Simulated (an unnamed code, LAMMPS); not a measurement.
# Mg2+ triflate in trimethyl phosphate and diglyme at 380 K (131 atoms): cheaper and dearer calculations compared, part 4 of 4

One fixed geometry of Mg2+ triflate in trimethyl phosphate and diglyme at 380 K (131 atoms) is solved on a ladder of settings. A setting counts as converged where the r.m.s. difference of forces stays under 1 % of the r.m.s. force.

unnamed code; Kohn-Sham DFT, PBE+D3(BJ), PAW (set soft_2), plane waves.

The cell: 26 C, 28 O, 64 H, 4 P, 2 S, 6 F and 1 Mg. The network of contacts between molecules at the start is that of the classical potential that made the cell. The density was typed from a rule of thumb and may lie off the real one at this temperature. Sampling is at Γ alone, for a cell whose shortest periodic width is 12 Å.

So far. Step 10 (Functional r2SCAN+D3(BJ) (500 eV)): Forces differ from the reference by 211 meV/Å r.m.s., 20 % of their size; the pressure by -2.1 GPa and the gap by +0.70 eV. It took 16 s and 11 cycles; the reference's time can't be set against it, since the two runs asked for unlike analyses. Step 11 (Support functions high): Forces differ from the reference by 5.2 meV/Å r.m.s., 0.50 % of their size, within a tolerance of 1 %; the energy by -4.7 meV/atom and the pressure by -0.030 GPa.

**14. Structure statistics (continued)**

Bonds by pair of elements; cutoffs follow the first minimum of g(r), held within bounds set by covalent radii, and pairs that aren't listed don't count as bonded:

| pair A-B | cutoff (Å) | bonds | mean length (Å) | spread (Å) | shortest (Å) | B about A | A about B |
| --- | --- | --- | --- | --- | --- | --- | --- |
| H-C | 1.34 | 64 | 1.10 | 0.035 | 1.01 | 1 | 2.46 |
| O-C | 1.73 | 24 | 1.43 | 0.029 | 1.37 | 0.857 | 0.923 |
| O-P | 2.08 | 16 | 1.60 | 0.052 | 1.49 | 0.571 | 4 |
| O-S | 1.88 | 6 | 1.46 | 0.012 | 1.44 | 0.214 | 3 |
| O-Mg | 2.48 | 6 | 2.01 | 0.07 | 1.91 | 0.214 | 6 |
| C-C | 1.85 | 4 | 1.51 | 0.021 | 1.48 | 0.308 | 0.308 |
| C-F | 1.62 | 6 | 1.37 | 0.022 | 1.33 | 0.231 | 1 |
| C-S | 2.21 | 2 | 1.91 | 0.004 | 1.91 | 0.077 | 1 |

How many atoms have how many bonded neighbours:

| element | mean | 1 | 2 | 3 | 4 | 6 |
| --- | --- | --- | --- | --- | --- | --- |
| C | 4 | 0 | 0 | 0 | 26 | 0 |
| F | 1 | 6 | 0 | 0 | 0 | 0 |
| H | 1 | 64 | 0 | 0 | 0 | 0 |
| Mg | 6 | 0 | 0 | 0 | 0 | 1 |
| O | 1.86 | 8 | 16 | 4 | 0 | 0 |
| P | 4 | 0 | 0 | 0 | 4 | 0 |
| S | 4 | 0 | 0 | 0 | 2 | 0 |

Bond angles, per cent of each kind in bins of 5°:

| angle (°) | H-C-O | H-C-H | O-P-O | C-C-H | O-Mg-O |
| --- | --- | --- | --- | --- | --- |
| 75–80 | 0.0 | 0.0 | 0.0 | 0.0 | 6.7 |
| 80–85 | 0.0 | 0.0 | 0.0 | 0.0 | 20.0 |
| 85–90 | 0.0 | 0.0 | 0.0 | 0.0 | 13.3 |
| 90–95 | 0.0 | 0.0 | 0.0 | 0.0 | 13.3 |
| 95–100 | 1.6 | 1.8 | 4.2 | 0.0 | 13.3 |
| 100–105 | 14.1 | 16.1 | 29.2 | 18.8 | 6.7 |
| 105–110 | 37.5 | 33.9 | 20.8 | 56.2 | 6.7 |
| 110–115 | 39.1 | 33.9 | 12.5 | 6.2 | 0.0 |
| 115–120 | 6.2 | 10.7 | 33.3 | 18.8 | 0.0 |
| 120–125 | 1.6 | 3.6 | 0.0 | 0.0 | 0.0 |
| 125–130 | 0.0 | 0.0 | 0.0 | 0.0 | 0.0 |
| 130–135 | 0.0 | 0.0 | 0.0 | 0.0 | 0.0 |
| 135–140 | 0.0 | 0.0 | 0.0 | 0.0 | 0.0 |
| 140–145 | 0.0 | 0.0 | 0.0 | 0.0 | 0.0 |
| 145–150 | 0.0 | 0.0 | 0.0 | 0.0 | 0.0 |
| 150–155 | 0.0 | 0.0 | 0.0 | 0.0 | 0.0 |
| 155–160 | 0.0 | 0.0 | 0.0 | 0.0 | 0.0 |
| 160–165 | 0.0 | 0.0 | 0.0 | 0.0 | 6.7 |
| 165–170 | 0.0 | 0.0 | 0.0 | 0.0 | 6.7 |
| 170–175 | 0.0 | 0.0 | 0.0 | 0.0 | 6.7 |

Bond angles (no mean is given where the spread exceeds 20°):

| angle | count | mean (°) | spread (°) |
| --- | --- | --- | --- |
| H-C-O | 64 | 109 | 4.6 |
| H-C-H | 56 | 110 | 5.2 |
| O-P-O | 24 | 109 | 6.8 |
| C-C-H | 16 | 109 | 4.9 |
| O-Mg-O | 15 | - | - |

Bond length by coordination (bonds to H left out):

| element | coordination | atoms | mean bond length (Å) |
| --- | --- | --- | --- |
| O | 1 | 8 | 1.49 |
| O | 2 | 16 | 1.53 |
| O | 3 | 4 | 1.65 |

With the cutoffs above, all C atoms have 4, all F atoms have 1, all H atoms have 1 and all Mg atoms have 6 bonded neighbours. The H-C-O angle averages 109° with a spread of 5°.

Local excerpt of 12 atoms (numbers count through the whole input) about C86, which bears the longest force; x, y, z are measured from there.

| atom | x | y | z | distance (Å) | bonds | Löwdin charge (e) | Fx | Fy | Fz (eV/Å) |
| --- | --- | --- | --- | --- | --- | --- | --- | --- | --- |
| C86 | 0.00 | 0.00 | 0.00 | 0.00 | 4 | -0.21 | -3.79 | 2.03 | -2.15 |
| H94 | 0.77 | 0.36 | 0.58 | 1.03 | 1 | 0.21 | 2.63 | 0.56 | 0.82 |
| H92 | 0.16 | -0.41 | -1.03 | 1.12 | 1 | 0.22 | 0.46 | 0.08 | 0.84 |
| H93 | -0.73 | 0.91 | -0.16 | 1.17 | 1 | 0.17 | 1.37 | -1.08 | -0.08 |
| O85 | -0.75 | -0.92 | 0.75 | 1.40 | 2 | -0.53 | -1.57 | -1.32 | 1.94 |
| P83 | -1.53 | -0.44 | 2.12 | 2.65 | 4 | 2.12 | 0.61 | 0.30 | -2.42 |
| F130 | -2.78 | 1.18 | -0.92 | 3.15 | 1 | -0.23 | -0.55 | -0.73 | -0.36 |
| H12 | 1.67 | 1.96 | -1.87 | 3.18 | 1 | 0.18 | 0.35 | -0.48 | 0.38 |
| O84 | -2.43 | 0.74 | 1.99 | 3.22 | 1 | -0.79 | 0.91 | -0.65 | 0.49 |
| H90 | 1.28 | -1.40 | 2.61 | 3.23 | 1 | 0.21 | 0.28 | 0.13 | -0.46 |
| O82 | -0.42 | -0.38 | 3.21 | 3.26 | 2 | -0.56 | 0.84 | 1.47 | 0.91 |
| H63 | -1.07 | -3.09 | -0.19 | 3.28 | 1 | 0.19 | -2.42 | -0.73 | 0.17 |

The column of bonds counts only the pairs H-C within 1.34 Å, O-C within 1.73 Å, O-P within 2.08 Å, O-S within 1.88 Å, O-Mg within 2.48 Å, C-C within 1.85 Å, C-F within 1.62 Å, C-S within 2.21 Å; other neighbours, such as metal atoms beside each other in a compound, aren't counted, and periodic images can show an atom twice.

**15. Summary of results**

| Item | Value |
| --- | --- |
| free energy per atom | -267.3968 eV/atom |
| pressure | 0.1456 GPa |
| r.m.s. force component | 1.045 eV/Å |
| gap (highest filled to lowest empty level) | 3.994 eV |
| wall time of the 9 DFT runs | 7.5 min |

In words: Tightening the reference moves its forces by 0.001 % with the preset high at the same cutoff, within the tolerance. No finished run tests a higher cutoff or a denser k-mesh on its own, so convergence there is open. Of the other numerical variants, support functions high (0.50 %) stays within 1 % of the reference; cutoff 350 eV (2.2 %) and cutoff 250 eV (32 %) lie over 1 %. Among the changes of functional, dispersion, potentials or spin set against this reference, functional PBE0+D3(BJ) moves the forces most, by 313 meV/Å r.m.s. (30 %). At 131 atoms the run with support functions high takes roughly 43 times the time of plane waves (whose run also made extra analyses, so the like-for-like ratio is larger), in 24 SCF cycles against 11. In energy the support functions at preset levels lie below plane waves at 420 eV. Their grid holds more waves than that cutoff, so part of the difference is likely the reference's own basis error. The gap changes by +2.46 eV with PBE0 (besides, the parameters of the dispersion term change with the functional).

Filled and empty levels are parted by 3.99 eV (at Γ alone); a semilocal functional tends to put such gaps too low. In a disordered cell it changes from sample to sample and from frame to frame. With the cutoffs above, all C atoms have 4, all F atoms have 1, all H atoms have 1 and all Mg atoms have 6 bonded neighbours.

**Limits.** The force components of 1.0 eV/Å r.m.s. hold both thermal displacement and the mismatch between the potential that made the cell and DFT, above all in bond lengths inside molecules. The pressure of a single frame lacks the kinetic term.

Measured cost of this study's runs, whether or not they are used above (MgP4H64C26S2O28F6, 131 atoms), on shared hosts:

| program | run | level | k-mesh | cutoff | hardware | runs | wall time |
| --- | --- | --- | --- | --- | --- | --- | --- |
| unnamed code | SCF and DOS | PBE+D3(BJ) | 1×1×1 | 420 eV | 8 threads of Intel Xeon 6975P-C (Granite Rapids) | 2 | 6 to 6.9 s each |
| unnamed code | SCF and DOS | PBE+D3(BJ) | 1×1×1 | 350 eV | 8 threads of Intel Xeon 6975P-C (Granite Rapids) | 1 | 4.7 s |
| unnamed code | SCF and DOS (altered settings) | PBE+D3(BJ) | 1×1×1 | 250 eV | 8 threads of Intel Xeon 6975P-C (Granite Rapids) | 1 | 3.4 s |
| unnamed code | SCF and DOS | RPBE+D3(BJ) | 1×1×1 | 420 eV | 8 threads of Intel Xeon 6975P-C (Granite Rapids) | 1 | 6 s |
| unnamed code | SCF and DOS | PBE0+D3(BJ) | 1×1×1 | 420 eV | 8 threads of Intel Xeon 6975P-C (Granite Rapids) | 1 | 75 s |
| unnamed code | SCF and DOS | PBE+D3(BJ) | 1×1×1 | 1500 eV | 8 threads of Intel Xeon 6975P-C (Granite Rapids) | 1 | 71 s |
| unnamed code | SCF and DOS | r2SCAN+D3(BJ) | 1×1×1 | 500 eV | 8 threads of Intel Xeon 6975P-C (Granite Rapids) | 1 | 16 s |
| unnamed code | SCF and DOS | PBE+D3(BJ), high-accuracy support functions | 1×1×1 | 795 eV | 8 threads of Intel Xeon 6975P-C (Granite Rapids) | 1 | 4.3 min |

[Hosts, paths, dates, database ids (printed as entryN), source tags and the programs' standing remarks are cut or masked in the printed files.]
